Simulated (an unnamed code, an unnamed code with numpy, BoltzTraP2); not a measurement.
# What limits the mobility in NaTlCl2 (invented, alpha-NaFeO2 type)

Wanted: Fröhlich constants, polaron energies and a first estimate of mobilities in NaTlCl2 (invented, alpha-NaFeO2 type). The cell was relaxed beforehand at this level; its volume lies 1.1 % under that of the starting entry.

Calculated with the unnamed code; DFT PBE, scalar-relativistic, plane waves, PAW.

## (1) The starting structure

It takes space group R-3m (No. 166, trigonal). The conventional cell has a = 4.266 Å, b = 4.266 Å, c = 21.774 Å, α = 90.00°, β = 90.00°, γ = 120.00°. Nearest to Na lie 6 Cl at 2.91 Å. Tl has 6 Cl at 3.22 Å nearest. Cl has 3 Na at 2.91 Å and 3 Tl at 3.22 Å nearest. Farther neighbours and most contacts between anions are not listed.

As a file:

```cif
data_structure
_symmetry_space_group_name_H-M 'R-3m:H'
_symmetry_Int_Tables_number 166
_cell_length_a 4.2660
_cell_length_b 4.2660
_cell_length_c 21.7744
_cell_angle_alpha 90.000
_cell_angle_beta 90.000
_cell_angle_gamma 120.000
_cell_volume 343.18
loop_
_atom_site_label
_atom_site_type_symbol
_atom_site_symmetry_multiplicity
_atom_site_Wyckoff_symbol
_atom_site_fract_x
_atom_site_fract_y
_atom_site_fract_z
_atom_site_occupancy
Na1 Na 3 a 0.00000 0.00000 0.00000 1
Tl1 Tl 3 b 0.66667 0.33333 0.83333 1
Cl1 Cl 6 c 0.33333 0.66667 0.92889 1
```

## (2) Tighter thresholds

The runs that follow take small differences, which need a base closer to rest than an ordinary relaxation gives.

input.yaml

```yaml
crystal:
  lattice:
    - [2.1330000256, 1.2314879683, 7.258136193]
    - [-2.1330000256, 1.2314879683, 7.258136193]
    - [0.0, -2.4629764485, 7.2581361061]
  atoms:
    - { symbol: Na, position: [1.0, 0.0, 0.0] }
    - { symbol: Tl, position: [0.5, 0.5, 0.5] }
    - { symbol: Cl, position: [0.2622220431, 0.2622220431, 0.2622220431] }
    - { symbol: Cl, position: [0.7377779569, 0.7377779569, 0.7377779569] }
kpoints:
  mp_grid: { grid: [6, 6, 6] }
hamiltonian:
  xc: pbe
scf:
  occupations: { method: fixed }
output:
  forces: true
  stress: true
  eigenvalues: true
  write_density: true
  write_potential: true
  elf: true
  volumetric_format: npy
relax:
  adjacent_minimum: "off"
  f_tol: 0.001
  max_steps: 60
  cell: { stress_tol: 0.01 }
```

Run with:

```console
dft run input.yaml --threads 2 --pin off --max-ram 5120MiB --backend cpu --events-out ev --progress --plain --runs-dir out
```

Numbers of over 12 decimals in the logs are rounded to 6 here.

The program printed:

```text
[...]
cell:  # Å, volume = 114.4252 Å³
    - [2.132993, 1.231484, 7.260262]
    - [-2.132993, 1.231484, 7.260262]
    - [0, -2.462968, 7.260262]
  atoms:
    - { symbol: Na, position: [1.0, -5.551115123125783e-17, 5.551115123125783e-17] }
    - { symbol: Tl, position: [0.500000, 0.500000, 0.5] }
    - { symbol: Cl, position: [0.262246, 0.262246, 0.262246] }
    - { symbol: Cl, position: [0.737754, 0.737754, 0.737754] }
[key lines of the parts left out:]
SCF converged after 6 iterations
Free energy (F): -15095.176629 eV
Fermi energy:    2.601361 eV
P = ⅓ Tr σ = 0.0023 GPa (0.023 kbar)
```

Run time: 7.2 s. Hardware: 2 threads of Intel Xeon Platinum 8259CL at 2.50GHz (Skylake/Cascade Lake), shared host; peak memory 0.48 GiB; 14 s of CPU time.

Little changed from the start: no atom moved by 0.005 Å and no cell edge by 0.1 %.

This step gave:

| Quantity | Value |
| --- | --- |
| free energy | -15095.1766 eV |
| pressure | 0.002339 GPa |
| energy per atom | -3773.7942 eV |
| volume per atom | 28.61 Å³ |
| VBM k | -0.5, -0.5, -0.5 |
| CBM k | 0, -0.5, -0.5 |
| gap on the ground-state mesh | 3.244 eV |
| direct gap on the ground-state mesh | 3.496 eV |

## (3) Effective masses

The curvature is taken from levels at small steps around each extremum, in 13 directions and at two step lengths.

input.yaml

```yaml
crystal:
  lattice:
    - [2.1329928417, 1.2314838206, 7.2602617295]
    - [-2.1329928417, 1.2314838206, 7.2602617295]
    - [0.0, -2.4629681534, 7.2602616426]
  atoms:
    - { symbol: Na, position: [1.0, 0.0, 0.0] }
    - { symbol: Tl, position: [0.5, 0.5, 0.5] }
    - { symbol: Cl, position: [0.2622459268, 0.2622459268, 0.2622459268] }
    - { symbol: Cl, position: [0.7377540732, 0.7377540732, 0.7377540732] }
kpoints:
  mp_grid: { grid: [6, 6, 6] }
hamiltonian:
  xc: pbe
scf:
  occupations: { method: gaussian, width: 0.01 }
  n_extra_bands: 10
output:
  eigenvalues: true
  eigenstates:
    kpoints:
      - [0.0, -0.5, -0.5]
      - [0.002715811, -0.502715811, -0.5]
      - [0.001567974, -0.498432026, -0.503135948]
      - [0.009244052, -0.490755948, -0.490755948]
      - [0.003029093, -0.500811643, -0.50221745]
      - [0.000811643, -0.503029093, -0.49778255]
      - [0.0084569, -0.495383836, -0.493463468]
      - [-0.004616164, -0.5084569, -0.506536532]
      [... 204 more points cut here ...]
checkpoint:
  read: start.run
  write: ck
  compress: false
  write_wavefunctions: false
  write_every: 100000
```

The program printed:

```text
Warning: checkpoint.read: basis.xc_grid differs: saved 2, current 1 (points along each axis for each point of the dense box; where the key is left out runs that use forces, runs that use the stress, dielectric runs by a finite field, finite-displacement phonons, runs of phonons.displacement_patterns under a GGA or a meta-GGA, phonons by method: dfpt, dielectric runs by the response, runs on support functions, runs on [...]
[...]
--- Band table (eV; the first three rows and the last of 32) ---
  k-point 0: bands = [... 14 lower, 1.4198, 1.5072, 1.5072, 1.5939, 6.7744, 8.7365, 9.1622, 9.1622, ... 6 higher]
  k-point 1: bands = [... 14 lower, 1.3570, 1.4421, 1.4451, 2.1678, 7.1917, 7.6822, 9.0304, 9.4757, ... 6 higher]
  k-point 2: bands = [... 14 lower, 1.2480, 1.2596, 1.3041, 2.2648, 6.6329, 7.7763, 8.7329, 9.6659, ... 6 higher]
  k-point 31: bands = [... 14 lower, 1.3485, 1.5796, 1.5796, 2.6014, 6.0972, 9.2563, 9.2563, 9.7246, ... 6 higher]
[key lines of the parts left out:]
SCF converged after 3 iterations
Free energy (F): -15095.176665 eV
Fermi energy:    4.223142 eV
```

It took 11 s on 2 threads; peak memory 0.62 GiB; 21 s of CPU time.

This step gave:

| Property | Result |
| --- | --- |
| free energy | -15095.1767 eV |
| gap | 3.244 eV |
| least direct gap at the extrema | 3.496 eV |

Principal masses from central differences at 0.008 and 0.03 1/Å; none where several bands meet, where no mass tensor could be fitted or where the gap at the point is too small for a parabola. Band extrema:

```
      band       point    k1      k2       k3  valleys in the zone  degeneracy  E - E_VBM (eV)  direct gap there (eV)  m1 (m_e)  m2 (m_e)  m3 (m_e)  DOS mass of one valley (m_e)  conductivity mass (m_e)  non-parabolicity (1/eV)
conduction           F     0    -0.5     -0.5                    3           1           3.244                  4.214      0.49     0.666     0.989                         0.686                    0.659                        -
conduction           T  -0.5    -0.5     -0.5                    1           1           3.496                  3.496     0.403     0.403     0.455                          0.42                    0.419                        -
   valence           T  -0.5    -0.5     -0.5                    1           1               0                  3.496     0.414      2.34      2.34                          1.31                    0.917                        -
   valence  Γ-S_0 0.55     0  0.1893  -0.1893                    6           1          -0.258                  4.324      1.12      1.98      2.48                          1.77                     1.67                        -
```

The refined gap is 3.244 eV, within a few meV of the value on the ground-state mesh. Spin–orbit coupling is left out, and with these heavy atoms it can move the edges and change the masses.

## (4) Deformation potentials

Levels of different cells share no zero. Differences between bands need none; single edges are taken against a deep semicore band.

This step: DFT PBE, scalar-relativistic, plane waves, PAW (unnamed code with numpy post-processing).

This step gave:

```
modulus for uniform scaling (Voigt)     : 20.3 GPa
conduction volume potential             : 2.171 eV, from the deepest semicore band
valence volume potential                : 0.304 eV, from the deepest semicore band
longitudinal constants                  : 29, 29, 35.3 GPa, along x, y and z of the run's Cartesian frame, ions relaxed
effective acoustic potentials           : 3.64, 1.54 eV, electrons and holes, as the scattering model takes them: the volume part, with a shear part where a uniaxial potential or b and d were obtained; below cubic symmetry the r.m.s. over the strain directions that were run, each counted once
bulk modulus                            : 19.8 GPa
volume deformation potential of the gap : 1.867 eV, dE_gap/dlnV
pressure coefficient of the gap         : -119.7 meV/GPa
```

Central differences at +-0.005; hydro per unit volume strain; mean over a degenerate set; potential at the nuclei: smooth potential under a Gaussian of 0.2 Å, mean over atoms; neither reference gives absolute potentials. Deformation, by row:

```
strain        band  point  kx (Å⁻¹)  ky (Å⁻¹)  kz (Å⁻¹)  dE/d(strain), from the electrostatic potential at the nuclei (eV)  the same from the deepest semicore band (eV)  lowest branch less the mean (eV)  highest branch less the mean (eV)
 hydro  conduction      F     0.736     0.425    -0.288                                                                  -                                         2.171                                 -                                  -
 hydro  conduction      T         0         0    -0.433                                                                  -                                         0.471                                 -                                  -
 hydro     valence      T         0         0    -0.433                                                                  -                                         0.304                                 -                                  -
    xx  conduction      F     0.736     0.425    -0.288                                                                  -                                         5.102                                 -                                  -
    xx  conduction      F         0     -0.85    -0.288                                                                  -                                         3.602                                 -                                  -
    xx  conduction      T         0         0    -0.433                                                                  -                                         0.425                                 -                                  -
    xx     valence      T         0         0    -0.433                                                                  -                                         1.407                                 -                                  -
    zz  conduction      F     0.736     0.425    -0.288                                                                  -                                        -2.183                                 -                                  -
    zz  conduction      T         0         0    -0.433                                                                  -                                         0.782                                 -                                  -
    zz     valence      T         0         0    -0.433                                                                  -                                        -1.655                                 -                                  -
```

One per cent more volume, by uniform scaling, moves the gap of 3.24 eV by +19 meV.

## (5) Linear response at Γ

The response to fields and displacements at Γ gives ε∞, the Born charges and the optical modes.

This step: DFT PBE, scalar-relativistic, plane waves, PAW (unnamed code).

input.yaml, the sections that differ from step 3:

```yaml
scf:
  occupations: { method: fixed }
output:
  eigenvalues: true
phonons:
  method: dfpt
  dielectric: true
  rigid_motions: translations
# crystal, kpoints, hamiltonian: as in step 3
# checkpoint: removed
```

The program printed:

```text
[...]
Crystal: 4 atoms, lattice volume = 114.425 Å³
Basis set: ecut = 420 eV, 2221 PW (Γ), exchange–correlation on 108×108×108 points (8 copies of the dense FFT grid, shifted against one another)
Bands: 22, of which v1, the nominal top of the filled ones, is band 18 counted from 1 (17 counted from 0)
Symmetry: 12 space group operations
k-points: 68 of 216 (irreducible under 2 space group operations, time reversal used)
[...]
optical modes at Γ + LO–TO along q̂ = [1.0000, 0.0000, 0.0000]:
      ω (cm⁻¹)  modes    IR ((D/Å)²/amu)
[...]
optical modes at Γ + LO–TO along q̂ = [0.0000, 1.0000, 0.0000]:
      ω (cm⁻¹)  modes    IR ((D/Å)²/amu)
[...]
optical modes at Γ + LO–TO along q̂ = [0.0000, 0.0000, 1.0000]:
      ω (cm⁻¹)  modes    IR ((D/Å)²/amu)
[...]
121.12      2             7.1276
        121.66      1             0.3180
        160.54      1             0.0000
        209.45      1             5.1045
[key lines of the parts left out:]
SCF converged after 10 iterations
Free energy (F): -15095.176629 eV
Fermi energy:    2.601359 eV
```

It took 2.8 min on 2 threads; peak memory 1.2 GiB.

This step gave:

* free energy: -15095.1766 eV
* point group: -3m

ε∞:

```
3.31 0.00 0.00
0.00 3.31 0.00
0.00 0.00 3.34
```

ε₀ (ions relaxed, fixed cell):

```
13.41  0.00  0.00
 0.00 13.41  0.00
 0.00  0.00 14.45
```

Born charge (rows field, columns displacement) (e), principal values of the symmetric part by kind of site:

```
atom  atoms with these values    low  middle   high   mean
 Na1                        1   1.19    1.19   1.43   1.27
 Tl2                        1   1.65    1.65   1.65   1.65
 Cl3                        2  -1.54   -1.42  -1.42  -1.46
```

In full for Cl3:

```
-1.42  0.00  0.00
 0.00 -1.42  0.00
 0.00  0.00 -1.54
```

Transverse modes. Lines of the infrared spectrum (strongest = 100):

```
position (cm⁻¹)  label  IR intensity ((D/A)^2/amu), degenerate modes summed, relative
             52     Eu                                                             23
             84    A2u                                                             50
             99     Eg                                                            0.0
            121     Eu                                                            100
            146    A2u                                                             26
            160    A1g                                                            0.0
```

No LO-TO term; unit eigenvectors of the mass-weighted matrix. Modes at Γ, with each element's share of the kinetic energy:

```
mode  frequency (cm⁻¹)  symmetry  Na %  Tl %  Cl %
   1               0.0         -     8    69    24
   2               0.0         -     8    69    24
   3               0.0         -     8    69    24
   4              52.1        Eu    20    31    48
   5              52.1        Eu    20    31    48
   6              83.8       A2u     0    24    76
   7              98.6        Eg     0     0   100
   8              98.6        Eg     0     0   100
   9             121.1        Eu    72     0    28
  10             121.1        Eu    72     0    28
  11             146.4       A2u    92     8     1
  12             160.5       A1g     0     0   100
```

Displacements in mode 5 (52.1 cm⁻¹), the largest set to 1:
```
Na1  0.89 -1.00  0.00
Tl2 -0.37  0.42  0.00
Cl3  0.78 -0.88  0.00
Cl4  0.78 -0.88  0.00
```

Displacements in mode 10 (121.1 cm⁻¹), the largest set to 1:
```
Na1  1.00  0.00  0.00
Tl2  0.01  0.00  0.00
Cl3 -0.36  0.00  0.00
Cl4 -0.36  0.00  0.00
```

The ions raise the dielectric constant from 3.32 to 13.8, as means over the axes. At Γ itself the modes leave out the LO-TO term; with it the longitudinal polar modes lie above their transverse partners.

## (6) Polaron and mobility models

The masses and dielectric data now enter closed formulas: Feynman's polaron for polar coupling.

This step: DFT PBE, scalar-relativistic, plane waves, PAW (unnamed code with numpy post-processing).

This step gave:

- electron hydrogenic level: 47.4 meV, effective-mass donor or acceptor, conductivity mass and static constant
- electron bohr radius: 11 Å

Isotropic Froehlich model, one effective LO mode; binding, v, w, mass and radius near 0 K, while the mobility takes v and w at 300 K. Polarons, by row:

```
 carrier  Froehlich alpha  alpha hw (meV)  Feynman binding energy (meV)     v     w  model mass v²/w² (band masses)  radius (Å)  Hellwarth mobility at 300 K (cm²/Vs)
electron             4.59             106                           115  3.85  2.18                            3.12        16.6                                  5.03
    hole             6.35             147                           168  5.06  1.72                            8.63        9.17                                  1.62
```

Polar modes alone. Electron mobility, Hellwarth polaron against temperature:

```
temperature (K)  electron mobility, Hellwarth polaron (cm²/Vs)
            100                                           15.7
            150                                           8.21
            200                                           6.27
            300                                           5.03
            400                                           4.55
            500                                           4.28
            700                                           3.92
```

Polar modes alone. Table of hole mobility, Hellwarth polaron by temperature:

```
temperature (K)  hole mobility, Hellwarth polaron (cm²/Vs)
            100                                       5.26
            150                                        2.5
            200                                       1.89
            300                                       1.62
            400                                       1.57
            500                                       1.55
            700                                       1.52
```

Formulas: α = (e²/4πε₀ħ)(1/ε∞ − 1/ε₀)√(m/2ħω) with the density-of-states mass of one valley; Feynman's variational v and w at temperature (Ōsaka), with Hellwarth's mobility on the conductivity mass; acoustic rate ∝ D² kT g(E)/C; Brooks–Herring impurities; elastic rates added at each energy, and the polar term solved with its in-scattering on Rode's ladder of energies E ± ħω; hydrogenic level 13.6 eV · m/ε₀² on the conductivity mass.

The models took:

| Quantity | Value |
| --- | --- |
| masses from | DFT PBE, scalar-relativistic, plane waves, PAW  |
| coupling from | DFT PBE, scalar-relativistic, plane waves, PAW  |
| ε∞ | 3.319  |
| ε static | 13.76  |
| LO energy | 23.15 meV, effective (Hellwarth-Biaggio B) |
| longitudinal modulus | 31.1 GPa |
| potential reference | deepest semicore band  |
| electron DOS mass | 0.686 m_e, one valley and band |
| electron conductivity mass | 0.659 m_e |
| electron valleys or bands | 3  |
| hole DOS mass | 1.31 m_e, one valley and band |
| hole conductivity mass | 0.917 m_e |
| hole valleys or bands | 1  |

## (7) What came out

| Item | Value |
| --- | --- |
| electron polaron | α = 4.59, binding 115 meV, Hellwarth mobility (polar modes) 5.03 cm²/Vs at 300 K |
| hole polaron | α = 6.35, binding 168 meV, Hellwarth mobility (polar modes) 1.62 cm²/Vs at 300 K |
| electron hydrogenic level | 47.4 meV, effective-mass donor or acceptor, conductivity mass and static constant |
| electron bohr radius | 11 Å |

In words: The electron couples with intermediate strength, and forms a large polaron of raised mass. The hole couples strongly (α over 6): the continuum model fails near the lattice spacing, and a small polaron is likely. No relaxation-time mobility is given for the electron: its polar coupling is too strong for a scattering picture. No relaxation-time mobility is given for the hole: its polar coupling is too strong for a scattering picture. The continuum model cannot tell whether a carrier traps itself on a few atoms, as holes do in many halides and oxides. The pressure coefficient in the table follows from the strain along each axis, since pressure strains this cell unevenly. The masses differ strongly by direction, which one averaged mobility hides. These are closed-form models on parabolic, isotropic bands, good for trends. They leave out intervalley, optical deformation and piezoelectric scattering, so where polar coupling is weak the mobilities can be several times too high, for holes up to ten times. Semilocal functionals usually give gaps that are too small, and light masses that are too light along with them. Spin–orbit coupling is left out, which can shift and split bands of the heavier elements. The structure was built on a prototype and is not known to exist; its stability against other structures was not tested. Below cubic symmetry pressure strains the axes unequally, so the pressure coefficient is built from the potentials along the axes and differs from −a/B.

[Launcher and loader lines and one remark on files are left out of these logs.]

[Logs are printed without paths, hosts, clocks, repeated set-up lines and the standing remarks that a program may print on its own settings, such as how far it seeks lower states.]

[Hosts, paths, dates, database ids (printed as entryN), source tags and the programs' standing remarks are cut or masked in the printed files.]
